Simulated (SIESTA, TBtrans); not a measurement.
# Transport through 7 atomic layers of Si(001) between NiSi2(001) leads (relaxed at zero bias, lead layers held)

A study of how the conductance of 7 atomic layers of Si(001) between NiSi2(001) leads (relaxed at zero bias, lead layers held) changes with the level of theory. The current runs along the third cell vector; the first and last atoms are layers of the leads.

Method: PBE, numerical atomic orbitals (DZP), PseudoDojo norm-conserving files converted to PSML; other levels are named step by step, in the first sound run; inputs show where later runs differ, in SIESTA 5.4.2 and TBtrans 5.4.2.

This is a report of a sequence of runs, with most program output left out.

## (1) The starting structure

The cell holds 45 atoms: 12 Ni and 33 Si. Its edges and angles: a = 3.847 Å, b = 3.847 Å, c = 43.805 Å, α = 90.0°, β = 90.0°, γ = 90.0°. Regions: left electrode layer, 12 atoms (4 Ni and 8 Si); scattering region, 21 atoms (4 Ni and 17 Si); right electrode layer, 12 atoms (4 Ni and 8 Si). The structure's axis is c.

## (2) Relaxing the channel

The cell was put together by a script, and a conductance hangs on how the channel binds, so the channel relaxes first, in a cell of fixed length. The input lists the atoms that are held; the electrode layers are among them, since they must match the electrode run.

The input, RELAX.fdf:

```
SystemLabel RELAX
NumberOfAtoms 45
NumberOfSpecies 2
%block ChemicalSpeciesLabel
  1 28 Ni
  2 14 Si
%endblock ChemicalSpeciesLabel
LatticeConstant 1.0 Ang
%block LatticeVectors
  3.846661 0.000000 0.000000
  0.000000 3.846661 0.000000
  0.000000 0.000000 43.805500
%endblock LatticeVectors
AtomicCoordinatesFormat Ang
%block AtomicCoordinatesAndAtomicSpecies
  0.000000 0.000000 0.680000 1
  1.923330 0.000000 2.040000 2
  0.000000 1.923330 2.040000 2
  1.923330 1.923330 3.400000 1
  1.923330 0.000000 4.760000 2
  0.000000 1.923330 4.760000 2
  0.000000 0.000000 6.120000 1
  1.923330 0.000000 7.480000 2
  0.000000 1.923330 7.480000 2
  1.923330 1.923330 8.840000 1
  1.923330 0.000000 10.200000 2
  0.000000 1.923330 10.200000 2
  0.000000 0.000000 11.560000 1
  1.923330 0.000000 12.920000 2
  0.000000 1.923330 12.920000 2
  1.923330 1.923330 14.280000 1
  1.923330 0.000000 15.640000 2
  0.000000 1.923330 15.640000 2
  0.000000 0.000000 17.100000 2
  1.923330 0.000000 18.474250 2
  1.923330 1.923330 19.848500 2
  0.000000 1.923330 21.222750 2
  0.000000 0.000000 22.597000 2
  1.923330 0.000000 23.971250 2
  1.923330 1.923330 25.345500 2
  1.923330 0.000000 26.805500 2
  0.000000 1.923330 26.805500 2
  0.000000 0.000000 28.165500 1
  1.923330 0.000000 29.525500 2
  0.000000 1.923330 29.525500 2
  1.923330 1.923330 30.885500 1
  1.923330 0.000000 32.245500 2
  0.000000 1.923330 32.245500 2
  0.000000 0.000000 33.605500 1
  1.923330 0.000000 34.965500 2
  0.000000 1.923330 34.965500 2
  1.923330 1.923330 36.325500 1
  1.923330 0.000000 37.685500 2
  0.000000 1.923330 37.685500 2
  0.000000 0.000000 39.045500 1
  1.923330 0.000000 40.405500 2
  0.000000 1.923330 40.405500 2
  1.923330 1.923330 41.765500 1
  1.923330 0.000000 43.125500 2
  0.000000 1.923330 43.125500 2
%endblock AtomicCoordinatesAndAtomicSpecies
XC.Functional GGA
XC.Authors PBE
PAO.BasisSize DZP
PAO.EnergyShift 0.01 Ry
PAO.SplitNorm 0.15
Mesh.Cutoff 200 Ry
ElectronicTemperature 1200 K
Spin non-polarized
MaxSCFIterations 100
SCF.MustConverge false
SCF.DM.Tolerance 0.001
SCF.H.Tolerance 0.01 eV
SCF.Mixer.Method Pulay
SCF.Mixer.Weight 0.1
SCF.Mixer.History 8
WriteMullikenPop 1
%block kgrid.MonkhorstPack
  4 0 0 0.0
  0 4 0 0.0
  0 0 1 0.0
%endblock kgrid.MonkhorstPack
Diag.ParallelOverK true
MD.TypeOfRun Broyden
MD.Steps 14
MD.MaxForceTol 0.1 eV/Ang
MD.MaxDispl 0.15 Ang
Geometry.Must.Converge false
WriteForces true
WriteMDXmol true
%block Geometry.Constraints
  atom [1 -- 12]
  atom [34 -- 45]
%endblock Geometry.Constraints
```

The run is started by

```console
> OMP_NUM_THREADS=1 mpirun -n 4 siesta RELAX.fdf > relax.out
```

Run time: 6 min. Hardware: 4 MPI ranks of Arm Neoverse V2, shared host; peak memory 1.6 GiB.

Step by step:

| step | energy less that of the first step (eV) |
| --- | --- |
| 1 | 0.0000 |
| 2 | -0.0899 |
| 3 | -0.2222 |
| 4 | -0.2448 |

The atoms that moved most (Å):

| atom | dx | dy | dz | length |
| --- | --- | --- | --- | --- |
| Si26 | 0.000 | 0.000 | 0.132 | 0.132 |
| Si17 | 0.000 | 0.000 | -0.132 | 0.132 |
| Si20 | 0.000 | 0.000 | 0.060 | 0.060 |
| Si24 | 0.000 | 0.000 | -0.060 | 0.060 |
| Si18 | 0.000 | 0.000 | 0.049 | 0.049 |
| Si27 | 0.000 | 0.000 | -0.049 | 0.049 |
| Si19 | 0.000 | 0.000 | 0.038 | 0.038 |
| Si25 | 0.000 | 0.000 | -0.038 | 0.038 |

This step gave:

```yaml
free_energy: -58580.5387 eV
fermi_energy: -3.833 eV
orbitals: 657
largest_force_component_on_a_free_atom: 0.09982 eV/Å
geometry_steps: 5
```

The path lists 4 of the run's 5 geometries; the energy of the last one is missing from the table. From the first geometry to the last the energy changes by -0.248 eV.

## (3) The electrode

This step: PBE, numerical atomic orbitals (DZP), PseudoDojo norm-conserving files converted to PSML; periodic bulk run (SIESTA 5.4.2).

System of this step: principal layer of the lead. The cell holds 12 atoms: 4 Ni and 8 Si. Its edges and angles: a = 3.847 Å, b = 3.847 Å, c = 10.880 Å, α = 90.0°, β = 90.0°, γ = 90.0°. The structure's axis is c.

The half-infinite leads enter through self-energies, which come from the Hamiltonian of one bulk principal layer. This run also gives the lead's Fermi level, to which the junction is matched.

The input, ELEC.fdf:

```
SystemLabel ELEC
NumberOfAtoms 12
NumberOfSpecies 2
%block ChemicalSpeciesLabel
  1 28 Ni
  2 14 Si
%endblock ChemicalSpeciesLabel
LatticeConstant 1.0 Ang
%block LatticeVectors
  3.846661 0.000000 0.000000
  0.000000 3.846661 0.000000
  0.000000 0.000000 10.880000
%endblock LatticeVectors
AtomicCoordinatesFormat Ang
%block AtomicCoordinatesAndAtomicSpecies
  0.000000 0.000000 0.680000 1
  1.923330 0.000000 2.040000 2
  0.000000 1.923330 2.040000 2
  1.923330 1.923330 3.400000 1
  1.923330 0.000000 4.760000 2
  0.000000 1.923330 4.760000 2
  0.000000 0.000000 6.120000 1
  1.923330 0.000000 7.480000 2
  0.000000 1.923330 7.480000 2
  1.923330 1.923330 8.840000 1
  1.923330 0.000000 10.200000 2
  0.000000 1.923330 10.200000 2
%endblock AtomicCoordinatesAndAtomicSpecies
XC.Functional GGA
XC.Authors PBE
PAO.BasisSize DZP
PAO.EnergyShift 0.01 Ry
PAO.SplitNorm 0.15
Mesh.Cutoff 300 Ry
ElectronicTemperature 300 K
Spin non-polarized
MaxSCFIterations 200
SCF.MustConverge true
SCF.DM.Tolerance 0.0001
SCF.H.Tolerance 0.001 eV
SCF.Mixer.Method Pulay
SCF.Mixer.Weight 0.05
SCF.Mixer.History 10
WriteMullikenPop 1
%block kgrid.MonkhorstPack
  8 0 0 0.0
  0 8 0 0.0
  0 0 10 0.0
%endblock kgrid.MonkhorstPack
Diag.ParallelOverK true
TS.HS.Save true
TS.DE.Save true
```

The run is started by

```console
> OMP_NUM_THREADS=1 mpirun -n 4 siesta ELEC.fdf > periodic.lead.out
```

Run time: 47 s. Hardware: 4 MPI ranks; peak memory 0.95 GiB.

Numbers from this step:

```
free energy                                    : -19182.5825 eV
Fermi energy                                   : -3.691 eV
orbitals                                       : 180
largest coupling past the next principal layer : 0 eV
```

SIESTA lists orbital radii in bohr. The longest on the lead's atoms, 6.84 bohr, is 3.62 Å, so two such orbitals overlap up to 7.24 Å; the nearest atoms of layers two apart are 12.39 Å apart. The projectors of the pseudopotentials let the Hamiltonian reach a little farther than the overlap.

A principal layer may touch only the next one. The stored Hamiltonian has no element past the next layer.

## (4) The junction at zero bias, case PBE, DZP, periodic

This step: PBE, numerical atomic orbitals (DZP), PseudoDojo norm-conserving files converted to PSML; periodic run of the junction (SIESTA 5.4.2).

System of this step: 7 atomic layers of Si(001) between NiSi2(001) leads as built, then relaxed. The cell holds 45 atoms: 12 Ni and 33 Si. Its edges and angles: a = 3.847 Å, b = 3.847 Å, c = 43.805 Å, α = 90.0°, β = 90.0°, γ = 90.0°. Regions: left electrode layer, 12 atoms (4 Ni and 8 Si); scattering region, 21 atoms (4 Ni and 17 Si); right electrode layer, 12 atoms (4 Ni and 8 Si). The structure's axis is c.

The junction runs as a periodic cell, and its Hamiltonian is saved for the transmission.

The input, DEV.fdf:

```
SystemLabel DEV
NumberOfAtoms 45
NumberOfSpecies 2
%block ChemicalSpeciesLabel
  1 28 Ni
  2 14 Si
%endblock ChemicalSpeciesLabel
LatticeConstant 1.0 Ang
%block LatticeVectors
  3.846661 0.000000 0.000000
  0.000000 3.846661 0.000000
  0.000000 0.000000 43.805500
%endblock LatticeVectors
AtomicCoordinatesFormat Ang
%block AtomicCoordinatesAndAtomicSpecies
  0.000000 0.000000 0.680000 1
  1.923330 0.000000 2.040000 2
  0.000000 1.923330 2.040000 2
  1.923330 1.923330 3.400000 1
  1.923330 0.000000 4.760000 2
  0.000000 1.923330 4.760000 2
  0.000000 0.000000 6.120000 1
  1.923330 0.000000 7.480000 2
  0.000000 1.923330 7.480000 2
  1.923330 1.923330 8.840000 1
  1.923330 0.000000 10.200000 2
  0.000000 1.923330 10.200000 2
  -0.000000 -0.000000 11.553438 1
  1.923330 0.000002 12.894944 2
  -0.000000 1.923330 12.899054 2
  1.923330 1.923331 14.261193 1
  1.923330 -0.000000 15.508320 2
  -0.000000 1.923330 15.688940 2
  -0.000000 -0.000000 17.138363 2
  1.923330 -0.000000 18.534036 2
  1.923330 1.923330 19.878376 2
  -0.000000 1.923330 21.222790 2
  -0.000000 -0.000000 22.567209 2
  1.923330 -0.000000 23.911558 2
  1.923330 1.923330 25.307195 2
  1.923330 -0.000000 26.937248 2
  -0.000000 1.923330 26.756800 2
  -0.000000 -0.000000 28.184442 1
  1.923330 -0.000000 29.550842 2
  -0.000000 1.923330 29.547374 2
  1.923330 1.923330 30.893334 1
  1.923330 -0.000000 32.247669 2
  -0.000000 1.923330 32.253130 2
  0.000000 0.000000 33.605500 1
  1.923330 0.000000 34.965500 2
  0.000000 1.923330 34.965500 2
  1.923330 1.923330 36.325500 1
  1.923330 0.000000 37.685500 2
  0.000000 1.923330 37.685500 2
  0.000000 0.000000 39.045500 1
  1.923330 0.000000 40.405500 2
  0.000000 1.923330 40.405500 2
  1.923330 1.923330 41.765500 1
  1.923330 0.000000 43.125500 2
  0.000000 1.923330 43.125500 2
%endblock AtomicCoordinatesAndAtomicSpecies
XC.Functional GGA
XC.Authors PBE
PAO.BasisSize DZP
PAO.EnergyShift 0.01 Ry
PAO.SplitNorm 0.15
Mesh.Cutoff 300 Ry
ElectronicTemperature 300 K
Spin non-polarized
MaxSCFIterations 200
SCF.MustConverge true
SCF.DM.Tolerance 0.0001
SCF.H.Tolerance 0.001 eV
SCF.Mixer.Method Pulay
SCF.Mixer.Weight 0.05
SCF.Mixer.History 10
WriteMullikenPop 1
%block kgrid.MonkhorstPack
  8 0 0 0.0
  0 8 0 0.0
  0 0 2 0.0
%endblock kgrid.MonkhorstPack
%block TS.Elecs
  Left
  Right
%endblock TS.Elecs
%block TS.Elec.Left
  HS ELEC.TSHS
  DM-init bulk
  chemical-potential Left
  semi-inf-direction -A3
  electrode-position 1
  bulk true
  Eta 0.0001 eV
  Out-of-core true
  tbt.Out-of-core false
%endblock TS.Elec.Left
%block TS.Elec.Right
  HS ELEC.TSHS
  DM-init bulk
  chemical-potential Right
  semi-inf-direction +A3
  electrode-position end -1
  bulk true
  Eta 0.0001 eV
  Out-of-core true
  tbt.Out-of-core false
%endblock TS.Elec.Right
%block TS.ChemPots
  Left
  Right
%endblock TS.ChemPots
%block TS.ChemPot.Left
  mu V/2
  contour.eq
    begin
      C-Left
      T-Left
    end
%endblock TS.ChemPot.Left
%block TS.Contour.C-Left
  part circle
  from -130.0 eV + V/2 to -10 kT + V/2
  points 40
  method g-legendre
%endblock TS.Contour.C-Left
%block TS.Contour.T-Left
  part tail
  from prev to inf
  points 10
  method g-fermi
%endblock TS.Contour.T-Left
%block TS.ChemPot.Right
  mu -V/2
  contour.eq
    begin
      C-Right
      T-Right
    end
%endblock TS.ChemPot.Right
%block TS.Contour.C-Right
  part circle
  from -130.0 eV - V/2 to -10 kT - V/2
  points 40
  method g-legendre
%endblock TS.Contour.C-Right
%block TS.Contour.T-Right
  part tail
  from prev to inf
  points 10
  method g-fermi
%endblock TS.Contour.T-Right
TS.Elecs.Neglect.Principal true
TS.Contours.Eq.Pole 2.5 eV
%block TS.Contours.nEq
  neq
%endblock TS.Contours.nEq
%block TS.Contour.nEq.neq
  part line
  from -|V|/2 - 5 kT to |V|/2 + 5 kT
  delta 0.02 eV
  method mid-rule
%endblock TS.Contour.nEq.neq
Diag.ParallelOverK true
SaveElectrostaticPotential true
DM.UseSaveDM true
SolutionMethod diagon
TS.HS.Save true
```

The run is started by

```console
> OMP_NUM_THREADS=1 mpirun -n 4 siesta DEV.fdf > periodic.scf0.out
```

Wall time 10 min (4 MPI ranks); peak memory 1.9 GiB.

This step gave:

```
free energy  : -58580.1405 eV
Fermi energy : -3.751 eV
orbitals     : 657
lead step    : -0.004434 eV
```

This run is periodic; the leads' self-energies come in only at the next step. Counted from each run's Fermi level, the end layer's on-site energies lie 0.0044 eV from those of the bulk electrode, a small step on average. The largest force on an atom between the electrode layers is 0.42 eV/Å.

## (5) T(E) at 0 V, case PBE, DZP, periodic

This step: PBE, numerical atomic orbitals (DZP), PseudoDojo norm-conserving files converted to PSML; Hamiltonian of the periodic cell between leads' self-energies (TBtrans 5.4.2).

With the Hamiltonian fixed, the transmission follows on an energy grid along the real axis; no further self-consistency is needed.

The input, TBT.fdf:

```
TS.Voltage 0 eV
TBT.HS DEV.TSHS
%block TBT.k
  14 0 0 0.0
  0 14 0 0.0
  0 0 1 0.0
%endblock TBT.k
%block TBT.Contour.line
  from -1.02 eV to 1.02 eV
  delta 0.04 eV
  method mid-rule
%endblock TBT.Contour.line
TBT.T.Bulk true
TBT.DOS.Gf true
TBT.T.Eig 0
TBT.Elecs.Eta 0.0001 eV
%include DEV.fdf
```

The run is started by

```console
> OMP_NUM_THREADS=1 mpirun -n 4 tbtrans TBT.fdf > periodic.tbt0.out
```

Run time: 8.5 min. Hardware: 4 MPI ranks; peak memory 0.3 GiB.

This step gave:

* transmission at the Fermi level: 0.1324
* open channels of the lead: 0.9840
* conductance: 0.1342 G₀
* conductance per area: 7.03e13 S/m²

One spin. Transmission against energy, zero at the Fermi level:

energy (eV), transmission and a bar from the least value:
```
   -1.000      0.178 #######
   -0.920      0.150 #####
   -0.800      0.158 #####
   -0.720      0.135 ###
   -0.600      0.111 #
   -0.520      0.101 
   -0.440      0.111 #
   -0.320      0.125 ##
   -0.240      0.105 
   -0.160      0.122 ##
   -0.080      0.168 ######
   -0.040      0.124 ##
    0.000      0.132 ###
    0.040      0.138 ####
    0.160      0.170 ######
    0.240      0.130 ###
    0.320      0.155 #####
    0.440      0.186 ########
    0.520      0.229 ############
    0.600      0.269 ################
    0.720      0.247 ##############
    0.800      0.272 ################
    0.920      0.362 ########################
    1.000      0.422 ##############################
```

At the mean Fermi level; k in fractions of b1, b2. Transmission by k, the first 40 of 100 rows:

| k1 | k2 | weight | t |
| --- | --- | --- | --- |
| -0.4286 | 0 | 0.0102 | 2.04e-11 |
| -0.3571 | 0 | 0.0102 | 8.16e-5 |
| -0.2857 | 0 | 0.0102 | 0.001448 |
| -0.2143 | 0 | 0.0102 | 0.09363 |
| -0.1429 | 0 | 0.0102 | 0.1033 |
| -0.07143 | 0 | 0.0102 | 0.2196 |
| 0 | 0 | 0.005102 | 0.5033 |
| 0.5 | 0 | 0.005102 | 1.49e-11 |
| -0.4286 | 0.07143 | 0.0102 | 1.14e-9 |
| -0.3571 | 0.07143 | 0.0102 | 1.63e-10 |
| -0.2857 | 0.07143 | 0.0102 | 0.002721 |
| -0.2143 | 0.07143 | 0.0102 | 0.02661 |
| -0.1429 | 0.07143 | 0.0102 | 0.05773 |
| -0.07143 | 0.07143 | 0.0102 | 0.2791 |
| 0 | 0.07143 | 0.0102 | 0.2145 |
| 0.07143 | 0.07143 | 0.0102 | 0.2791 |
| 0.1429 | 0.07143 | 0.0102 | 0.05773 |
| 0.2143 | 0.07143 | 0.0102 | 0.02661 |
| 0.2857 | 0.07143 | 0.0102 | 0.002721 |
| 0.3571 | 0.07143 | 0.0102 | 1.63e-10 |
| 0.4286 | 0.07143 | 0.0102 | 1.14e-9 |
| 0.5 | 0.07143 | 0.0102 | 9.85e-10 |
| -0.4286 | 0.1429 | 0.0102 | 6.53e-10 |
| -0.3571 | 0.1429 | 0.0102 | 4.73e-9 |
| -0.2857 | 0.1429 | 0.0102 | 4.96e-9 |
| -0.2143 | 0.1429 | 0.0102 | 0.04445 |
| -0.1429 | 0.1429 | 0.0102 | 0.07853 |
| -0.07143 | 0.1429 | 0.0102 | 0.06092 |
| 0 | 0.1429 | 0.0102 | 0.09687 |
| 0.07143 | 0.1429 | 0.0102 | 0.06092 |
| 0.1429 | 0.1429 | 0.0102 | 0.07853 |
| 0.2143 | 0.1429 | 0.0102 | 0.04445 |
| 0.2857 | 0.1429 | 0.0102 | 4.96e-9 |
| 0.3571 | 0.1429 | 0.0102 | 4.73e-9 |
| 0.4286 | 0.1429 | 0.0102 | 6.53e-10 |
| 0.5 | 0.1429 | 0.0102 | 5.21e-10 |
| -0.4286 | 0.2143 | 0.0102 | 1.31e-10 |
| -0.3571 | 0.2143 | 0.0102 | 0.002301 |
| -0.2857 | 0.2143 | 0.0102 | 0.0322 |
| -0.2143 | 0.2143 | 0.0102 | 0.3584 |

Mulliken DOS an atom, one spin over height of the atomic layer and energy from the Fermi level.

Ten even steps from '_' (0.03 states/eV) to '@' (2.77 states/eV), each cell a mean:
```
________________________________
________________________________
________________________________
________________________________
________________________________
______....__________....________
________________________________
________________________________
________________________________
__________________....::::..::..
____________..::--****@@@@++**++
________________________________
________________________________
==..++::--..............::__::__
++::**::--::......::....--__::__
________________________________
________________________________
________________________________
________________________________
________________________________
________________________________
________________________________
```
Columns: height of the atomic layer (Å) from 11.6 to 32.3 (not evenly spaced); rows upwards: energy from the Fermi level (eV) from -1 to 1.

One spin. Table of open channels of the lead by energy, zero at the Fermi level:

energy (eV), open channels of the lead and a bar from the least value:
```
   -1.000       1.24 ##########
   -0.920       1.12 #######
   -0.800       0.99 ####
   -0.720       0.87 #
   -0.600       0.95 ###
   -0.520       0.93 ###
   -0.440       0.83 
   -0.320       0.89 ##
   -0.240       0.84 
   -0.160       1.00 ####
   -0.040       0.94 ###
    0.000       0.98 ####
    0.040       1.02 #####
    0.160       1.23 ##########
    0.240       1.21 #########
    0.320       1.37 ##############
    0.440       1.43 ###############
    0.520       1.51 #################
    0.600       1.53 ##################
    0.720       1.56 ##################
    0.800       1.82 #########################
    0.920       2.02 ##############################
    1.000       1.90 ###########################
```

One spin; device region. Table of density of states, device by energy, zero at the Fermi level; read off at these points:

| energy (eV) | density of states, device (states/eV) |
| --- | --- |
| -1.000 | 1.61 |
| -0.960 | 1.80 |
| -0.880 | 1.48 |
| -0.840 | 1.44 |
| -0.800 | 1.40 |
| -0.720 | 1.44 |
| -0.680 | 1.44 |
| -0.640 | 1.34 |
| -0.560 | 1.27 |
| -0.520 | 3.05 |
| -0.440 | 2.16 |
| -0.400 | 3.70 |
| -0.360 | 1.74 |
| -0.280 | 53.0 |
| -0.240 | 1.61 |
| -0.200 | 1.99 |
| -0.120 | 2.01 |
| -0.080 | 2.90 |
| -0.040 | 1.96 |
| 0.000 | 1.84 |
| 0.040 | 2.01 |
| 0.080 | 62.8 |
| 0.120 | 2.92 |
| 0.200 | 2.84 |
| 0.240 | 2.58 |
| 0.280 | 2.45 |
| 0.360 | 2.99 |
| 0.400 | 2.68 |
| 0.440 | 2.93 |
| 0.520 | 2.69 |
| 0.560 | 2.74 |
| 0.640 | 4.03 |
| 0.680 | 3.15 |
| 0.720 | 3.08 |
| 0.800 | 3.13 |
| 0.840 | 4.01 |
| 0.880 | 4.36 |
| 0.960 | 4.18 |
| 1.000 | 3.93 |

The conductance is 0.134 G0. By hand: With G0 = 2e²/h = 77.48 µS, G = 0.134 × 77.48 µS = 10.4 µS, a resistance of 96.2 kΩ a cell. Per area that is a resistance of 0.0142 Ω µm², or 12.3 fΩ m² once the contact resistance of the lead's 0.9904 channels (thermal mean) is taken off.

(Part 1 of 2 ends here.)

[Logs are printed without paths, hosts, clocks, repeated set-up lines and the standing remarks that a program may print on its own settings, such as how far it seeks lower states.]

[Hosts, paths, dates, database ids (printed as entryN), source tags and the programs' standing remarks are cut or masked in the printed files.]
